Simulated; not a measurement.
# Photoemission of amorphous ZnInGaO4, part 5 of 8

How wide do site differences make the core lines of amorphous ZnInGaO4? Spin–orbit coupling is left out of the bands throughout.

DFT, PBEsol, plane-wave PAW, scalar-relativistic; PAW set soft_1.

So far. Step 5 (Dynamics at 300 K): Beyond half the shortest lattice vector, 4.1 Å, g(r) counts periodic images.

### 6. Relaxing the atoms

The quenched cell is relaxed to a local minimum.

Input file input.yaml:

```yaml
crystal:
  lattice:
    - [8.1395259791, 0.0, 0.0]
    - [0.0, 8.1395259791, 0.0]
    - [0.0, 0.0, 8.1395259791]
  atoms:
    - { symbol: In, position: [0.8186042913, 0.2586180174, 0.7451232157] }
    - { symbol: In, position: [0.0618351927, 0.6690833626, 0.1890431711] }
    - { symbol: In, position: [0.6747949797, 0.9787390695, 0.06871586] }
    - { symbol: In, position: [0.3836738276, 0.8075312883, 0.7942223538] }
    - { symbol: In, position: [0.3105464931, 1.0336050871, 0.153465146] }
    - { symbol: In, position: [0.6820788299, 0.3706207827, 0.2650114536] }
    - { symbol: Ga, position: [0.4876484721, 0.4691933982, 0.6111259503] }
    - { symbol: Ga, position: [0.1653720262, 0.3492315486, 0.4394735876] }
    - { symbol: Ga, position: [0.3926176868, 0.7359565144, 0.3625020653] }
    - { symbol: Ga, position: [0.6917213683, 0.8704444594, 0.6558864854] }
    - { symbol: Ga, position: [0.1315522563, 0.5347779993, 0.793265884] }
    - { symbol: Ga, position: [0.7525689246, 0.6071318797, -0.0452104291] }
    - { symbol: Zn, position: [0.8580964779, 0.5715166364, 0.5100220135] }
    - { symbol: Zn, position: [0.0092556637, 0.9257728819, 0.9027640919] }
    - { symbol: Zn, position: [0.387907044, 0.1960053372, 0.8130420489] }
    - { symbol: Zn, position: [0.512128775, 1.1059350357, 0.4908106413] }
    - { symbol: Zn, position: [1.0319781281, 0.2976128911, 0.0580867623] }
    - { symbol: Zn, position: [0.3599777071, 0.4875586869, 0.0748492506] }
    - { symbol: O, position: [0.3112225072, 0.6028964104, 0.6566687098] }
    - { symbol: O, position: [0.6314731099, 0.5375221274, 0.4505832889] }
    - { symbol: O, position: [-0.1163564525, 1.1103314513, 0.9714471893] }
    - { symbol: O, position: [0.3610528721, 0.2661327327, 0.5551015935] }
    - { symbol: O, position: [1.1971539368, 0.8498826455, 0.3059376827] }
    - { symbol: O, position: [0.9162999101, 0.7922270806, 0.5860108945] }
    - { symbol: O, position: [0.2366242291, 0.0092812214, 0.9066305744] }
    - { symbol: O, position: [0.5919121525, 0.5072967275, 0.0719894622] }
    - { symbol: O, position: [0.5820076448, 0.3450211923, 0.7684183991] }
    - { symbol: O, position: [0.7512920266, 0.0814699517, 0.5486209886] }
    - { symbol: O, position: [-0.0799149693, 0.4556155601, 0.9170399921] }
    - { symbol: O, position: [0.8613285664, 0.7772756692, 0.0639584318] }
    - { symbol: O, position: [0.5538911779, 1.1535259215, 0.2482586857] }
    - { symbol: O, position: [0.0101361309, 0.7544977731, 0.7493586881] }
    - { symbol: O, position: [0.3050687271, 0.5338514525, 0.3011143126] }
    - { symbol: O, position: [0.4731483173, 0.8676164945, 0.5529658661] }
    - { symbol: O, position: [1.1708383987, 0.2345446497, 0.2460712191] }
    - { symbol: O, position: [0.2358399636, 0.3510045152, 0.9087268536] }
    - { symbol: O, position: [0.9276470581, 0.4674331466, 1.2798486316] }
    - { symbol: O, position: [0.2129267653, 0.6671657355, 0.9730635035] }
    - { symbol: O, position: [1.0226762562, 0.4054441431, 0.6095902936] }
    - { symbol: O, position: [0.6479134159, 0.6630153846, -0.2402008346] }
    - { symbol: O, position: [0.4849564723, 0.8392548734, 0.1689936289] }
    - { symbol: O, position: [0.5780276799, 0.9885368925, -0.1706426849] }
kpoints:
  mp_grid: { grid: [2, 2, 2] }
scf:
  occupations: { method: fermi_dirac, width: 0.03 }
  n_extra_bands: 29
hamiltonian:
  xc: pbesol
  pseudopotentials: { kind: paw, paw: { folder: soft_1 }, xc_functional: pbe }
output:
  forces: true
relax:
  f_tol: 0.05
  max_steps: 60
```

On the command line:

```
dft run input.yaml --threads 8 --pin off --max-ram 23552MiB --backend cpu --events-out ev --progress --plain --runs-dir out
```

Numbers of over 12 decimals in the logs are rounded to 6 here.

Log:

```text
[...]
Crystal: 42 atoms, lattice volume = 539.259 Å³
Basis set: ecut = 420 eV, 10443 PW (Γ), exchange–correlation on 120×120×120 points (8 copies of the dense FFT grid, shifted against one another)
Bands: 215, of which v1, the nominal top of the filled ones, is band 186 counted from 1 (185 counted from 0)
Symmetry: 1 space group operations
[...]
k-points: 8
[...]
SCF iter   1: F=—  HF=-88765.828757 eV  |F-HF|=—  |Δ(HF+E_count)|=         —  Δρ=1.00e-1  dr2=4.98e1  ethr=3.10e-3  ⟨swp⟩=6.0  Hψ=6537  notcnv=0  defer=7
[...]
SCF iter   9: F=-88754.641042 eV  HF=-88754.641037 eV  |F-HF|=4.52e-6  |Δ(HF+E_count)|=   1.61e-5  Δρ=6.56e-5  dr2=2.19e-5  ethr=1.68e-8  ⟨swp⟩=2.8  Hψ=6115  notcnv=0
SCF 1 converged in 9 iterations: F = -88754.641042 eV  dr2 = 2.19e-5
[...]
relax step   1: F+E_penalty+E_count = -88754.64104153 eV  Δ(F+E_penalty+E_count) = +0.000e0 eV  max|allowed force component| = 1.665e0 eV/Å  Δτ_max = 0.0000 Å  (9 SCF iters, dr2 threshold 6.25e-5 eV, accepted)
[...]
SCF iter   8: F=-88755.773744 eV  HF=-88755.773757 eV  |F-HF|=1.30e-5  |Δ(HF+E_count)|=   2.58e-5  Δρ=4.72e-5  dr2=1.68e-5  ethr=2.69e-8  ⟨swp⟩=2.0  Hψ=5980  notcnv=0
SCF 2 converged in 8 iterations: F = -88755.773744 eV  dr2 = 1.68e-5
relax step   2: F+E_penalty+E_count = -88755.77374420 eV  Δ(F+E_penalty+E_count) = -1.133e0 eV  max|allowed force component| = 1.063e0 eV/Å  Δτ_max = 0.1569 Å  (8 SCF iters, dr2 threshold 1.00e-4 eV, accepted)
SCF iter   1: F=—  HF=-88756.803322 eV  |F-HF|=—  |Δ(HF+E_count)|=         —  Δρ=2.88e-2  dr2=1.74e0  ethr=3.05e-3  ⟨swp⟩=3.5  Hψ=4464  notcnv=0  defer=126
[...]
SCF iter   9: F=-88756.318190 eV  HF=-88756.318213 eV  |F-HF|=2.36e-5  |Δ(HF+E_count)|=   1.30e-5  Δρ=6.55e-5  dr2=2.89e-5  ethr=1.90e-8  ⟨swp⟩=2.0  Hψ=5978  notcnv=0
SCF 3 converged in 9 iterations: F = -88756.318190 eV  dr2 = 2.89e-5
relax step   3: F+E_penalty+E_count = -88756.31818964 eV  Δ(F+E_penalty+E_count) = -5.444e-1 eV  max|allowed force component| = 5.351e-1 eV/Å  Δτ_max = 0.2000 Å  (9 SCF iters, dr2 threshold 7.06e-5 eV, accepted)
[... from here on, the SCF cycles and remarks between the steps are left out ...]
relax step   4: F+E_penalty+E_count = -88756.14374483 eV  Δ(F+E_penalty+E_count) = +1.744e-1 eV  max|allowed force component| = 1.060e0 eV/Å  Δτ_max = 0.2000 Å  (7 SCF iters, dr2 threshold 7.26e-5 eV, rejected (line search))
relax step   5: F+E_penalty+E_count = -88756.47300597 eV  Δ(F+E_penalty+E_count) = -1.548e-1 eV  max|allowed force component| = 2.407e-1 eV/Å  Δτ_max = 0.0977 Å  (10 SCF iters, accepted)
relax step   6: F+E_penalty+E_count = -88756.54944243 eV  Δ(F+E_penalty+E_count) = -7.644e-2 eV  max|allowed force component| = 2.083e-1 eV/Å  Δτ_max = 0.1000 Å  (8 SCF iters, dr2 threshold 1.17e-5 eV, accepted)
relax step   7: F+E_penalty+E_count = -88756.67390191 eV  Δ(F+E_penalty+E_count) = -1.245e-1 eV  max|allowed force component| = 2.922e-1 eV/Å  Δτ_max = 0.1463 Å  (8 SCF iters, dr2 threshold 8.78e-6 eV, accepted)
relax step   8: F+E_penalty+E_count = -88756.70790136 eV  Δ(F+E_penalty+E_count) = -3.400e-2 eV  max|allowed force component| = 6.945e-1 eV/Å  Δτ_max = 0.1929 Å  (7 SCF iters, dr2 threshold 6.39e-5 eV, accepted)
relax step   9: F+E_penalty+E_count = -88756.77573398 eV  Δ(F+E_penalty+E_count) = -6.783e-2 eV  max|allowed force component| = 3.903e-1 eV/Å  Δτ_max = 0.2000 Å  (7 SCF iters, dr2 threshold 1.00e-4 eV, accepted)
relax step  10: F+E_penalty+E_count = -88756.82695133 eV  Δ(F+E_penalty+E_count) = -5.122e-2 eV  max|allowed force component| = 2.687e-1 eV/Å  Δτ_max = 0.0711 Å  (6 SCF iters, dr2 threshold 4.81e-5 eV, accepted)
relax step  11: F+E_penalty+E_count = -88756.87915879 eV  Δ(F+E_penalty+E_count) = -5.221e-2 eV  max|allowed force component| = 1.594e-1 eV/Å  Δτ_max = 0.2000 Å  (7 SCF iters, dr2 threshold 2.28e-5 eV, accepted)
relax step  12: F+E_penalty+E_count = -88756.91470976 eV  Δ(F+E_penalty+E_count) = -3.555e-2 eV  max|allowed force component| = 2.143e-1 eV/Å  Δτ_max = 0.1974 Å  (7 SCF iters, dr2 threshold 8.95e-6 eV, accepted)
relax step  13: F+E_penalty+E_count = -88756.94056900 eV  Δ(F+E_penalty+E_count) = -2.586e-2 eV  max|allowed force component| = 2.242e-1 eV/Å  Δτ_max = 0.1920 Å  (7 SCF iters, dr2 threshold 1.62e-5 eV, accepted)
relax step  14: F+E_penalty+E_count = -88756.96487067 eV  Δ(F+E_penalty+E_count) = -2.430e-2 eV  max|allowed force component| = 1.373e-1 eV/Å  Δτ_max = 0.0800 Å  (6 SCF iters, dr2 threshold 5.03e-5 eV, accepted)
relax step  15: F+E_penalty+E_count = -88757.00660502 eV  Δ(F+E_penalty+E_count) = -4.173e-2 eV  max|allowed force component| = 1.376e-1 eV/Å  Δτ_max = 0.2000 Å  (8 SCF iters, dr2 threshold 7.07e-6 eV, accepted)
relax step  16: F+E_penalty+E_count = -88757.00536079 eV  Δ(F+E_penalty+E_count) = +1.244e-3 eV  max|allowed force component| = 2.882e-1 eV/Å  Δτ_max = 0.1946 Å  (7 SCF iters, dr2 threshold 7.11e-6 eV, rejected (line search))
relax step  17: F+E_penalty+E_count = -88757.04526739 eV  Δ(F+E_penalty+E_count) = -3.866e-2 eV  max|allowed force component| = 9.418e-2 eV/Å  Δτ_max = 0.0973 Å  (10 SCF iters, accepted)
relax step  18: F+E_penalty+E_count = -88757.07164672 eV  Δ(F+E_penalty+E_count) = -2.638e-2 eV  max|allowed force component| = 1.532e-1 eV/Å  Δτ_max = 0.0977 Å  (7 SCF iters, dr2 threshold 4.15e-6 eV, accepted)
relax step  19: F+E_penalty+E_count = -88757.04551517 eV  Δ(F+E_penalty+E_count) = +2.613e-2 eV  max|allowed force component| = 3.928e-1 eV/Å  Δτ_max = 0.1500 Å  (8 SCF iters, dr2 threshold 1.10e-5 eV, rejected (line search))
relax step  20: F+E_penalty+E_count = -88757.08688337 eV  Δ(F+E_penalty+E_count) = -1.524e-2 eV  max|allowed force component| = 9.533e-2 eV/Å  Δτ_max = 0.0734 Å  (11 SCF iters, accepted)
relax step  21: F+E_penalty+E_count = -88757.08273185 eV  Δ(F+E_penalty+E_count) = +4.152e-3 eV  max|allowed force component| = 1.298e-1 eV/Å  Δτ_max = 0.0750 Å  (7 SCF iters, dr2 threshold 3.52e-6 eV, rejected (line search))
relax step  22: F+E_penalty+E_count = -88757.09044006 eV  Δ(F+E_penalty+E_count) = -3.557e-3 eV  max|allowed force component| = 6.517e-2 eV/Å  Δτ_max = 0.0368 Å  (9 SCF iters, accepted)
relax step  23: F+E_penalty+E_count = -88757.08963790 eV  Δ(F+E_penalty+E_count) = +8.022e-4 eV  max|allowed force component| = 8.887e-2 eV/Å  Δτ_max = 0.0327 Å  (9 SCF iters, rejected (line search))
SCF iter   1: F=—  HF=-88757.095363 eV  |F-HF|=—  |Δ(HF+E_count)|=         —  Δρ=1.83e-3  dr2=8.91e-3  ethr=2.45e-5  ⟨swp⟩=3.0  Hψ=3640  notcnv=0  defer=180
[...]
SCF iter   9: F=-88757.092642 eV  HF=-88757.092641 eV  |F-HF|=2.48e-8  |Δ(HF+E_count)|=   2.90e-8  Δρ=1.39e-6  dr2=2.13e-8  ethr=2.69e-11  ⟨swp⟩=4.0  Hψ=5509  notcnv=0
SCF 24 converged in 9 iterations: F = -88757.092642 eV  dr2 = 2.13e-8
relax step  24: F+E_penalty+E_count = -88757.09264151 eV  Δ(F+E_penalty+E_count) = -2.201e-3 eV  max|allowed force component| = 3.438e-2 eV/Å  Δτ_max = 0.0143 Å  (9 SCF iters, accepted)
SCF converged after 9 iterations
Free energy (F): -88757.092642 eV
[...]
Internal energy: -88757.092641 eV  (E = F + TS)
E sigma→0 (E₀):  -88757.092641 eV
Entropy (-TS):   -0.000000 eV (-0.000 meV/atom)
Fermi energy:    8.724156 eV
[...]
--- Forces (eV/Å), atoms counted from 1 ---
  atom   1  In    -0.00105770    -0.01671788     0.00530686
  atom   2  In     0.00636812    -0.00379512     0.01233154
  atom   3  In    -0.00481566    -0.00312039    -0.00391465
  atom   4  In     0.00423776     0.01152090    -0.00450876
  atom   5  In    -0.01374706    -0.00161827     0.00501084
  atom   6  In    -0.00179730     0.00108473     0.00113534
  atom   7  Ga    -0.01397263    -0.00618351    -0.00899261
  atom   8  Ga     0.00336581    -0.00660892     0.02111386
  atom   9  Ga    -0.00152790     0.02171757     0.00336726
  atom  10  Ga    -0.00988333     0.01124303     0.01238093
  atom  11  Ga    -0.00095391    -0.01146960    -0.00771765
  atom  12  Ga    -0.00213197     0.00018009    -0.01858096
  atom  13  Zn    -0.00120555    -0.00492711    -0.00196755
  atom  14  Zn     0.00412155     0.01866173     0.00145736
  atom  15  Zn     0.00597496    -0.00381667     0.00824016
  atom  16  Zn     0.00258671     0.00161990     0.00720012
  atom  17  Zn    -0.00532596    -0.01493202    -0.01462402
  atom  18  Zn    -0.00325490    -0.00401149    -0.00944735
  atom  19  O      0.00106303     0.00123530    -0.00235595
  atom  20  O     -0.00342610    -0.00475630    -0.01153936
  atom  21  O      0.00787630     0.00350456     0.00017922
  atom  22  O     -0.00272630    -0.00088499    -0.00968397
  atom  23  O      0.00339707    -0.00201101    -0.00924487
  atom  24  O      0.03438560    -0.00755942     0.02457783
  atom  25  O     -0.00166684     0.00611523    -0.00368676
  atom  26  O     -0.00979332    -0.00593341     0.00553762
  atom  27  O     -0.00151341    -0.01194380     0.00471873
  atom  28  O     -0.00598961    -0.00019972     0.00338383
  atom  29  O     -0.00066770     0.00024671    -0.00205855
  atom  30  O      0.00708252     0.00563554     0.00723667
  atom  31  O     -0.00097897     0.00585482     0.00124126
  atom  32  O     -0.02399534     0.01711571    -0.01877903
  atom  33  O     -0.00249866    -0.00281417    -0.00461350
  atom  34  O     -0.00719325    -0.00232599    -0.00681413
  atom  35  O      0.01169214    -0.00751649     0.00259809
  atom  36  O      0.00867921    -0.00204982     0.00057415
  atom  37  O     -0.00046873     0.00538673    -0.00269222
  atom  38  O     -0.00314683     0.01077930     0.00356797
  atom  39  O      0.00559292    -0.00170057    -0.00583344
  atom  40  O      0.00975600    -0.01028822     0.00280851
  atom  41  O      0.00772182     0.00193677     0.01712273
  atom  42  O     -0.00013194     0.01330633    -0.00406549
  max |Σ_I F_I| component: 3.99e-5 eV/Å
--- Relaxed structure (24 steps of the walk, 19 accepted, 0 SCFs on fresh bases) ---
  F+E_penalty+E_count = -88757.09264151 eV   max|allowed force component| = 3.438e-2 eV/Å
  atoms:
    - { symbol: In, position: [0.804424, 0.269392, 0.725196] }
    - { symbol: In, position: [0.056257, 0.689675, 0.188051] }
    - { symbol: In, position: [0.689663, 1.017672, 0.069428] }
    - { symbol: In, position: [0.397721, 0.789299, 0.871194] }
    - { symbol: In, position: [0.281256, 1.041211, 0.161732] }
    - { symbol: In, position: [0.745197, 0.323629, 0.264496] }
    - { symbol: Ga, position: [0.499540, 0.474224, 0.653400] }
    - { symbol: Ga, position: [0.177806, 0.368397, 0.422102] }
    - { symbol: Ga, position: [0.402794, 0.740522, 0.328366] }
    - { symbol: Ga, position: [0.678093, 0.885770, 0.642781] }
    - { symbol: Ga, position: [0.126437, 0.526618, 0.796889] }
    - { symbol: Ga, position: [0.744491, 0.608438, -0.035315] }
    - { symbol: Zn, position: [0.870727, 0.568016, 0.511976] }
    - { symbol: Zn, position: [0.022581, 0.914905, 0.881875] }
    - { symbol: Zn, position: [0.370815, 0.189715, 0.798444] }
    - { symbol: Zn, position: [0.512245, 1.122246, 0.452956] }
    - { symbol: Zn, position: [1.028322, 0.285083, 0.044873] }
    - { symbol: Zn, position: [0.408491, 0.411100, 0.099192] }
    - { symbol: O, position: [0.319926, 0.610125, 0.684675] }
    - { symbol: O, position: [0.674471, 0.438172, 0.505702] }
    - { symbol: O, position: [-0.099754, 1.116795, 0.916588] }
    - { symbol: O, position: [0.356542, 0.277344, 0.557241] }
    - { symbol: O, position: [1.197208, 0.854771, 0.315297] }
    - { symbol: O, position: [0.887141, 0.791834, 0.573558] }
    - { symbol: O, position: [0.246538, 0.011555, 0.903949] }
    - { symbol: O, position: [0.620907, 0.515338, 0.130146] }
    - { symbol: O, position: [0.568134, 0.334102, 0.821217] }
    - { symbol: O, position: [0.732011, 0.097150, 0.550365] }
    - { symbol: O, position: [-0.088646, 0.458808, 0.907391] }
    - { symbol: O, position: [0.849976, 0.797403, 0.058393] }
    - { symbol: O, position: [0.488574, 1.186297, 0.210192] }
    - { symbol: O, position: [-0.011134, 0.750947, 0.719101] }
    - { symbol: O, position: [0.306224, 0.531925, 0.300657] }
    - { symbol: O, position: [0.510980, 0.866904, 0.481913] }
    - { symbol: O, position: [1.122797, 0.218828, 0.255657] }
    - { symbol: O, position: [0.237620, 0.359588, 0.935391] }
    - { symbol: O, position: [0.960556, 0.491579, 1.303309] }
    - { symbol: O, position: [0.168923, 0.694023, 0.960994] }
    - { symbol: O, position: [1.034208, 0.404241, 0.610689] }
    - { symbol: O, position: [0.628872, 0.670381, -0.225186] }
    - { symbol: O, position: [0.477937, 0.841876, 0.127327] }
    - { symbol: O, position: [0.572653, 0.984283, -0.170446] }
```

Run time: 4.3 min. Hardware: 8 threads of Arm Neoverse V1, shared host; peak memory 4.2 GiB; 33 min of CPU time.

Step by step (22 of 24):

```csv
step,energy less that of the first step (eV),largest force component (eV/Å)
1,0.0000,1.6649
2,-1.1327,1.0627
3,-1.6771,0.5351
4,-1.5027,1.0596
5,-1.8320,0.2407
6,-1.9084,0.2083
8,-2.0669,0.6945
9,-2.1347,0.3903
10,-2.1859,0.2687
11,-2.2381,0.1594
12,-2.2737,0.2143
13,-2.2995,0.2242
14,-2.3238,0.1373
15,-2.3656,0.1376
16,-2.3643,0.2882
17,-2.4042,0.0942
19,-2.4045,0.3928
20,-2.4458,0.0953
21,-2.4417,0.1298
22,-2.4494,0.0652
23,-2.4486,0.0889
24,-2.4516,0.0344
```

Relaxation steps 4, 16, 19, 21, 23 were tried and not accepted.

The atoms that moved most (Å):

```csv
atom,dx,dy,dz,length
O20,0.350,-0.809,0.449,0.989
Zn18,0.395,-0.622,0.198,0.763
O31,-0.532,0.267,-0.310,0.671
O34,0.308,-0.006,-0.578,0.655
In4,0.114,-0.148,0.627,0.654
In6,0.514,-0.382,-0.004,0.641
O26,0.236,0.065,0.473,0.533
O21,0.135,0.053,-0.447,0.469
```

This step gave:

- free energy: -88757.0926 eV
- Fermi energy: 8.724 eV
- gap by band count: 0.9049 eV

The relaxation ends 58 meV an atom lower, with a largest force component of 0.034 eV/Å.

(Continued in part 6 of 8.)

[Logs are printed without paths, hosts, clocks, repeated set-up lines and the standing remarks that a program may print on its own settings, such as how far it seeks lower states.]

[Hosts, paths, dates, database ids (printed as entryN), source tags and the programs' standing remarks are cut or masked in the printed files.]

[Maps of the electrostatic potential energy from the program leave out the sawtooth potential of an applied field or a dipole correction, so their vacuum need not be flat; work functions include it.]
